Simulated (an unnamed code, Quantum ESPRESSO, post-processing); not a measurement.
# 1T-ZrSe2, 1 layer: response to a perpendicular field, part 5 of 6

Aim: how 1T-ZrSe2, 1 layer screens a field along its normal, and what the field does to its bands.

Quantum ESPRESSO 7.5; plane-wave DFT, LDA, GBRV ultrasoft pseudopotentials; geometry and cross-check by the unnamed code with PAW datasets.

So far. Step 11 (Self-consistent run: field 0.3 V/Å): The dipole goes from 0.0000 to 0.1084 e Å, 0.3614 e Å per V/Å. Step 12 (Electrostatic potential): The slope in the vacuum is 0.300 eV/Å for an applied 0.30 V/Å, as it should be.

## (13) Band structure: field 0.3 V/Å

f3.bands.in

```
&control
  prefix = 'f3.bands'
  outdir = './out'
  pseudo_dir = './pseudo'
  calculation = 'bands'
  tefield = .true.
  dipfield = .true.
/
&system
  ibrav = 0
  nat = 3
  ntyp = 2
  ecutwfc = 40
  ecutrho = 200
  occupations = 'smearing'
  smearing = 'fd'
  degauss = 0.004
  edir = 3
  emaxpos = 0.97
  eopreg = 0.04
  eamp = 0.00583407
  nbnd = 18
/
&electrons
  conv_thr = 1e-07
  mixing_beta = 0.4
  electron_maxstep = 120
  mixing_mode = 'local-TF'
/
ATOMIC_SPECIES
  Se  78.9710  se_lda_v1.uspp.F.UPF
  Zr  91.2240  zr_lda_v1.uspp.F.UPF
CELL_PARAMETERS angstrom
  3.79928189058860 0.00000000000000 -0.00000000000000
  -1.89964094529430 3.29027463338790 0.00000000000000
  -0.00000000000000 0.00000000000000 20.46334616620000
ATOMIC_POSITIONS crystal
  Se  0.666666666667 0.333333333333 0.422675902602
  Zr  0.000000000000 0.000000000000 0.500000076332
  Se  0.333333333333 0.666666666667 0.577324021066
K_POINTS crystal_b
4
  0.0000000000 0.0000000000 0.0000000000 14
  0.5000000000 0.0000000000 0.0000000000 14
  0.3333333333 0.3333333333 0.0000000000 14
  0.0000000000 0.0000000000 0.0000000000 1
```

On the command line:

```
cp -r out/f3.save out/f3.bands.save
cp out/f3.xml out/f3.bands.xml
OMP_NUM_THREADS=1 mpirun -n 4 pw.x -nk 4 -in f3.bands.in > f3.bands.out
```

Numbers of over 12 decimals in the logs are rounded to 6 here.

The program printed:

```text
[banner, memory and clock lines left out]
Program PWSCF v.7.5 starts
[citation notice left out]

[...]
bravais-lattice index     =            0
     lattice parameter (alat)  =       7.1796  a.u.
     unit-cell volume          =    1726.2628 (a.u.)^3
     number of atoms/cell      =            3
     number of atomic types    =            2
     number of electrons       =        24.00
     number of Kohn-Sham states=           18
     kinetic-energy cutoff     =      40.0000  Ry
     charge density cutoff     =     200.0000  Ry
     Exchange-correlation= SLA  PZ   NOGX NOGC
                           (   1   1   0   0   0   0   0)

[...]
PseudoPot. # 1 for Se read from file:
     ./pseudo/se_lda_v1.uspp.F.UPF
     Pseudo is Ultrasoft + core correction, Zval =  6.0
     Generated by new atomic code, or converted to UPF format
     Using radial grid of  877 points,  6 beta functions with:
                l(1) =   0
                l(2) =   0
                l(3) =   1
                l(4) =   1
                l(5) =   2
                l(6) =   2
     Q(r) pseudized with  8 coefficients,  rinner =    1.300   1.300   1.300
                                                       1.300   1.300

     PseudoPot. # 2 for Zr read from file:
     ./pseudo/zr_lda_v1.uspp.F.UPF
     Pseudo is Ultrasoft + core correction, Zval = 12.0
     Generated by new atomic code, or converted to UPF format
     Using radial grid of  887 points,  6 beta functions with:
                l(1) =   0
                l(2) =   0
                l(3) =   1
                l(4) =   1
                l(5) =   2
                l(6) =   2
     Q(r) pseudized with  6 coefficients,  rinner =    1.200   1.200   1.200
                                                       1.200   1.200

     atomic species   valence    mass     pseudopotential
     Se                6.00    78.97100     Se( 1.00)
     Zr               12.00    91.22400     Zr( 1.00)

     No symmetry found

[...]
number of k points=    43  Fermi-Dirac smearing, width (Ry)=  0.0040
[...]
Dense  grid:    82261 G-vectors     FFT dimensions: (  36,  36, 180)

     Smooth grid:    59033 G-vectors     FFT dimensions: (  30,  30, 160)

     The potential is recalculated from file :
     ./out/f3.bands.save/charge-density

     negative rho (up, down):  6.097E-02 0.000E+00

     Adding external electric field

     Computed dipole along edir(3) :
        Dipole                0.2048 Ry au,          0.5207 Debye
        Dipole field          0.0015 Ry au,

        E field amplitude [Ha a.u.]:  5.8341E-03
        Potential amp.        0.3224 Ry
        Total length         37.1233 bohr

     Starting wfcs are   21 randomized atomic wfcs

     Band Structure Calculation
     Davidson diagonalization with overlap

     ethr =  4.17E-10,  avg # of iterations = 56.9

     End of band structure calculation

          k = 0.0000 0.0000 0.0000 (  7367 PWs)   bands (ev):

   -51.2499 -29.3348 -29.2316 -29.2316 -14.8914 -14.0204  -5.9673  -4.4148
    -4.4148  -3.0634  -1.9303  -1.9303  -0.8763  -0.8763  -0.2984   2.2535
     2.5478   2.5478

          k = 0.0357 0.0206 0.0000 (  7379 PWs)   bands (ev):

   -51.2497 -29.3342 -29.2339 -29.2321 -14.8803 -14.0200  -5.9512  -4.4591
    -4.4082  -3.0205  -2.0663  -1.9899  -0.8411  -0.8124  -0.2654   2.2790
     2.4290   2.5369

[...]
```

Band numbers count within the set of bands kept for display. The electronic bands at the labelled points (eV, zero at the highest filled level of the SCF mesh; v1 is the highest filled band, c1 the lowest empty one):

```
  point     v4     v3     v2     v1    c1    c2    c3    c4
      Γ  -2.48  -1.13   0.00   0.00  1.05  1.05  1.63  4.18
halfway  -2.51  -2.31  -0.96  -0.78  0.79  2.15  2.40  3.61
      M  -2.52  -2.42  -1.48  -1.05  0.43  2.52  2.86  4.74
halfway  -2.47  -2.34  -2.05  -1.56  1.19  2.50  2.60  4.12
      K  -3.41  -2.12  -2.05  -1.97  1.77  2.36  2.36  4.34
halfway  -2.80  -2.10  -1.71  -0.80  1.34  1.74  2.68  3.71
      Γ  -2.48  -1.13   0.00   0.00  1.05  1.05  1.63  4.18
```

Upper empty bands that drop with the field can be states of the vacuum, held by the sawtooth; they depend on the cell's width.

Along this path the valence top lies at Γ and the conduction bottom at M.

## (14) Density by pp.x

The density shows how far the electrons spill into the vacuum.

f0.rho.in

```
&inputpp
  prefix = 'f0'
  outdir = './out'
  filplot = 'f0.rho.dat'
  plot_num = 0
/
```

On the command line:

```
OMP_NUM_THREADS=1 mpirun -n 4 pp.x -in f0.rho.in > f0.rho.out
```

The program printed:

```text
[banner, memory and clock lines left out]
Program POST-PROC v.7.5 starts

          URL

     ./out/f0.save/

     IMPORTANT: XC functional enforced from input :
     Exchange-correlation= PZ
                           (   1   1   0   0   0   0   0)
     Any further DFT definition will be discarded
     Please, verify this is what you really want

     negative rho (up, down):  6.097E-02 0.000E+00

     Adding external electric field

     Computed dipole along edir(3) :
        Dipole                0.0000 Ry au,          0.0000 Debye
        Dipole field          0.0000 Ry au,

        Potential amp.       -0.0000 Ry
        Total length         37.1233 bohr

     Calling punch_plot, plot_num =   0
     Writing data to file  f0.rho.dat
     Message from routine chdens:
     namelist plot not found or invalid, exiting
```

This step gave:

* electrons by integration: 24.00 e

Mean over planes. Valence density, planar mean against z:

```
z (Å)  valence density, planar mean (e/Å³)
  5.0                               3.1e-5
  5.5                               1.5e-4
  6.0                               6.8e-4
  6.5                              0.00319
  7.0                               0.0150
  7.5                               0.0647
  8.0                                0.204
  8.5                                0.286
  9.0                                0.306
  9.5                                0.389
 10.0                                0.675
 10.5                                0.671
 11.0                                0.372
 11.5                                0.304
 12.0                                0.277
 12.5                                0.193
 13.0                               0.0589
 13.5                               0.0133
 14.0                              0.00284
 14.5                               6.1e-4
 15.0                               1.3e-4
 15.5                               2.8e-5
```

Valence density in the ca plane at fractional y = 0.000, with atoms of Zr within 0.2 Å of it. It is the smooth field of the valence electrons, not physical close to the nuclei.

Values in e/Å³, 6 rows by 16 columns, each cell a mean:
```
0.0 0.0 0.0 0.0 0.0 0.0 0.0 0.1 2.2 2.1 0.1 0.0 0.0 0.0 0.0 0.0
0.0 0.0 0.0 0.0 0.0 0.0 0.1 0.2 0.4 0.4 0.2 0.1 0.0 0.0 0.0 0.0
0.0 0.0 0.0 0.0 0.0 0.0 0.1 0.3 0.2 0.2 0.3 0.1 0.0 0.0 0.0 0.0
0.0 0.0 0.0 0.0 0.0 0.0 0.1 0.3 0.2 0.2 0.3 0.1 0.0 0.0 0.0 0.0
0.0 0.0 0.0 0.0 0.0 0.0 0.1 0.2 0.9 0.8 0.2 0.0 0.0 0.0 0.0 0.0
0.0 0.0 0.0 0.0 0.0 0.0 0.0 0.1 2.1 2.1 0.1 0.0 0.0 0.0 0.0 0.0
```
Columns run along c (16.0 Å, from fractional 0.07 to 0.85 of the cell), rows up along a (3.8 Å). Atoms in or near the plane, at fractional coordinates: Zr at (0.50, 0.00).

The density integrates to 24.000 electrons, as the 24 of the input ask.

## (15) Density by pp.x

f2.rho.in

```
&inputpp
  prefix = 'f2'
  outdir = './out'
  filplot = 'f2.rho.dat'
  plot_num = 0
/
```

On the command line:

```
OMP_NUM_THREADS=1 mpirun -n 4 pp.x -in f2.rho.in > f2.rho.out
```

## (16) Charge moved by a field of 0.2 V/Å

Read from the output:

| Item | Value |
| --- | --- |
| largest charge moved across a plane | 0.001091 e/Å² |
| dipole step | -1.047 eV |

The planar mean by z:

```
z (Å)  planar mean (e/Å³)
  3.0              6.5e-8
  3.5              2.0e-7
  4.0              6.5e-7
  4.5              2.1e-6
  5.0              6.6e-6
  5.5              2.1e-5
  6.0              6.2e-5
  6.5              1.7e-4
  7.0              4.0e-4
  7.5              6.9e-4
  8.0              5.6e-4
  8.5              1.8e-4
  9.0              1.0e-4
  9.5             -7.6e-5
 10.0             -7.1e-5
 10.5              8.8e-5
 11.0              5.0e-5
 11.5             -9.8e-5
 12.0             -2.0e-4
 12.5             -6.1e-4
 13.0             -6.7e-4
 13.5             -3.7e-4
 14.0             -1.5e-4
 14.5             -5.2e-5
 15.0             -1.6e-5
 15.5             -4.9e-6
 16.0             -1.4e-6
 16.5             -4.1e-7
 17.0             -1.2e-7
 17.5             -3.4e-8
```

Table of running integral, electrons below z by z:

```
z (Å)  running integral, electrons below z (e/Å²)
  3.5                                      1.0e-7
  4.0                                      3.2e-7
  4.5                                      1.0e-6
  5.0                                      3.2e-6
  5.5                                      1.0e-5
  6.0                                      3.2e-5
  6.5                                      9.3e-5
  7.0                                      2.4e-4
  7.5                                      5.3e-4
  8.0                                      8.7e-4
  8.5                                     0.00101
  9.0                                     0.00107
  9.5                                     0.00108
 10.0                                     0.00102
 10.5                                     0.00104
 11.0                                     0.00109
 11.5                                     0.00105
 12.0                                      9.8e-4
 12.5                                      7.7e-4
 13.0                                      4.2e-4
 13.5                                      1.7e-4
 14.0                                      6.1e-5
 14.5                                      1.9e-5
 15.0                                      5.8e-6
 15.5                                      1.7e-6
 16.0                                      4.9e-7
 16.5                                      1.4e-7
 17.0                                      4.0e-8
```

## (17) Polarisability from the dipole between 0 and 0.1 V/A

Read from the output:

```
change of slope in the vacuum : 0.10000 eV/Å
polarisability a cell         : 5.202 Å³
sheet polarisability 4πα/A    : 5.229 Å
```

Change of the potential energy, second field less first against z:

```
z (Å)  change of the potential energy, second field less first (eV)
    0                                                        -0.380
    1                                                        -0.661
    2                                                        -0.561
    3                                                        -0.461
    4                                                        -0.361
    5                                                        -0.261
    6                                                        -0.162
    7                                                       -0.0708
    8                                                       -0.0164
    9                                                      -0.00534
   10                                                      -0.00183
   11                                                       0.00418
   12                                                       0.00880
   13                                                        0.0386
   14                                                         0.119
   15                                                         0.216
   16                                                         0.316
   17                                                         0.416
   18                                                         0.516
   19                                                         0.616
   20                                                         0.436
```

## (18) Dipole against field

The dipole along the normal, dipole moment by applied field:

```
applied field (V/Å)  dipole along the normal, dipole moment (e·Å)
              0.000                                             0
              0.100                                        0.0361
              0.200                                        0.0723
              0.300                                         0.108
```

## (19) Cross-check with the unnamed code: field 0.1 V/Å

As a check, the same structure is run in the unnamed code.

Level of this step: plane-wave DFT, PBE, unnamed-code PAW (unnamed code).

input.yaml

```yaml
crystal:
  lattice:
    - [3.7992818906, 0.0, 0.0]
    - [-1.8996409453, 3.2902746334, 0.0]
    - [0.0, 0.0, 20.4633461662]
  atoms:
    - { symbol: Se, position: [0.6666666667, 0.3333333333, 0.4226759026] }
    - { symbol: Zr, position: [0.0, 0.0, 0.5000000763] }
    - { symbol: Se, position: [0.3333333333, 0.6666666667, 0.5773240211] }
kpoints:
  mp_grid: { grid: [12, 12, 1] }
hamiltonian:
  xc: pbe
scf:
  occupations: { method: fermi_dirac, width: 0.054 }
  convergence: { dr2_threshold: 1.0e-09 }
efield:
  axis: 3
  dipole_correction: true
  ramp_position: 0.97
  ramp_width: 0.04
  amplitude: 0.1
output:
  write_potential: true
  write_density: true
  volumetric_format: npy
```

On the command line:

```
dft run input.yaml --threads 4 --pin off --max-ram 8192MiB --backend cpu --events-out ev --progress --plain --runs-dir out
```

The program printed:

```text
[...]
Crystal: 3 atoms, lattice volume = 255.806 Å³
Basis set: ecut = 420 eV, 4977 PW (Γ)
Bands: 27, of which v1, the nominal top of the filled ones, is band 22 counted from 1 (21 counted from 0)
Symmetry: 6 space group operations
k-points: 19 of 144 (time reversal used)
[...]
SCF iter   1: F=—  HF=-15126.568964 eV  |F-HF|=—  |Δ(HF+E_count)|=         —  Δρ=2.15e-2  dr2=1.86e0  ethr=3.10e-3  p=0.037 e·Å  D=2.63e-2 V/Å  ΔV_dip=-0.54 eV  dr2_dipole=2.68e-5  V_vac-E_F(+/−)=7.15/5.82 eV  ⟨swp⟩=7.5  Hψ=2361  notcnv=0
[...]
SCF iter  10: F=-15126.064245 eV  HF=-15126.064245 eV  |F-HF|=4.47e-10  |Δ(HF+E_count)|=   1.36e-8  Δρ=4.47e-7  dr2=5.99e-10  ethr=2.27e-12  p=0.036 e·Å  D=2.55e-2 V/Å  ΔV_dip=-0.52 eV  dr2_dipole=4.23e-13  V_vac-E_F(+/−)=6.03/4.68 eV  ⟨swp⟩=4.5  Hψ=2041  notcnv=0
SCF 1 converged in 10 iterations: F = -15126.064245 eV  dr2 = 5.99e-10
[...]
SCF converged after 10 iterations
Free energy (F): -15126.064245 eV
[...]
Internal energy: -15126.063954 eV  (E = F + TS)
E sigma→0 (E₀):  -15126.064100 eV
Entropy (-TS):   -0.000291 eV (-0.097 meV/atom)
Fermi energy:    -1.072998 eV
Dipole field:    D = 0.025540 V/Å  (p = 0.036106 e·Å, saw-weighted, corrected)
Work function:   not extracted (applied field tilts the vacuum); planar V_es + V_field profile in the machine report
[...]
--- Band table (eV; the first three rows and the last of 19) ---
  k-point 0: bands = [... 18 lower, -3.7756, -2.4043, -1.2967, -1.2967, -0.1673, -0.1673, 0.4189, 3.1754, ... 1 higher]
  k-point 1: bands = [... 18 lower, -3.7420, -2.2198, -1.8686, -1.5473, -0.0943, 0.1067, 0.5783, 2.7437, ... 1 higher]
  k-point 2: bands = [... 18 lower, -3.6636, -2.8709, -1.9922, -1.9493, -0.2055, 0.5624, 0.8951, 2.3035, ... 1 higher]
  k-point 18: bands = [... 18 lower, -4.6849, -3.3930, -3.3694, -3.2427, 0.5616, 1.1348, 1.1366, 3.0868, ... 1 higher]
```

Elapsed: 4.8 s, on 4 threads; peak memory 0.56 GiB; 18 s of CPU time.

Read from the output:

* free energy: -15126.0642 eV
* energy at zero smearing: -15126.0641 eV
* Fermi energy: -1.073 eV
* gap by band count: 0.5041 eV
* dipole along the normal: 0.03611 e·Å

At 0.1 V/Å the unnamed code's dipole is 0.0361 e Å against 0.0361 from pw.x, under another functional.

## (20) Cross-check with the unnamed code: field -0.1 V/Å

input.yaml is the input of step 19 with these lines changed:

```diff
@@ -21,3 +21,3 @@
   ramp_width: 0.04
-  amplitude: 0.1
+  amplitude: -0.1
 output:
```

The program printed:

```text
[...]
Crystal: 3 atoms, lattice volume = 255.806 Å³
Basis set: ecut = 420 eV, 4977 PW (Γ)
Bands: 27, of which v1, the nominal top of the filled ones, is band 22 counted from 1 (21 counted from 0)
Symmetry: 6 space group operations
k-points: 19 of 144 (time reversal used)
[...]
k-point 0: bands = [... 18 lower, -3.8061, -2.4348, -1.3272, -1.3272, -0.1978, -0.1978, 0.3884, 3.1459, ... 1 higher]
  k-point 1: bands = [... 18 lower, -3.7725, -2.2503, -1.8991, -1.5778, -0.1248, 0.0762, 0.5478, 2.7133, ... 1 higher]
  k-point 2: bands = [... 18 lower, -3.6940, -2.9014, -2.0227, -1.9797, -0.2360, 0.5319, 0.8646, 2.2730, ... 1 higher]
  k-point 18: bands = [... 18 lower, -4.7154, -3.4235, -3.3999, -3.2732, 0.5312, 1.1043, 1.1061, 3.0563, ... 1 higher]
[key lines of the parts left out:]
SCF converged after 10 iterations
Free energy (F): -15126.064245 eV
Fermi energy:    -1.103474 eV
Dipole field:    D = -0.025536 V/Å  (p = -0.036100 e·Å, saw-weighted, corrected)
```

It took 4.7 s on 4 threads; peak memory 0.55 GiB.

Numbers from this step:

- Fermi energy: -1.103 eV
- dipole along the normal: -0.03610 e·Å

## (21) Dipole against field, the unnamed code

Table of dipole along the normal, dipole moment by applied field:

```
applied field (V/Å)  dipole along the normal, dipole moment (e·Å)
            -0.1000                                       -0.0361
             0.0000                                       -9.7e-6
             0.1000                                        0.0361
```

(Part 5 of 6 ends here.)

[Logs are printed without paths, hosts, clocks, repeated set-up lines and the standing remarks that a program may print on its own settings, such as how far it seeks lower states.]

[Hosts, paths, dates, database ids (printed as entryN), source tags and the programs' standing remarks are cut or masked in the printed files.]

[Maps of the electrostatic potential energy from the unnamed code leave out the sawtooth potential of an applied field or a dipole correction, so their vacuum need not be flat; planar profiles and work functions include it.]
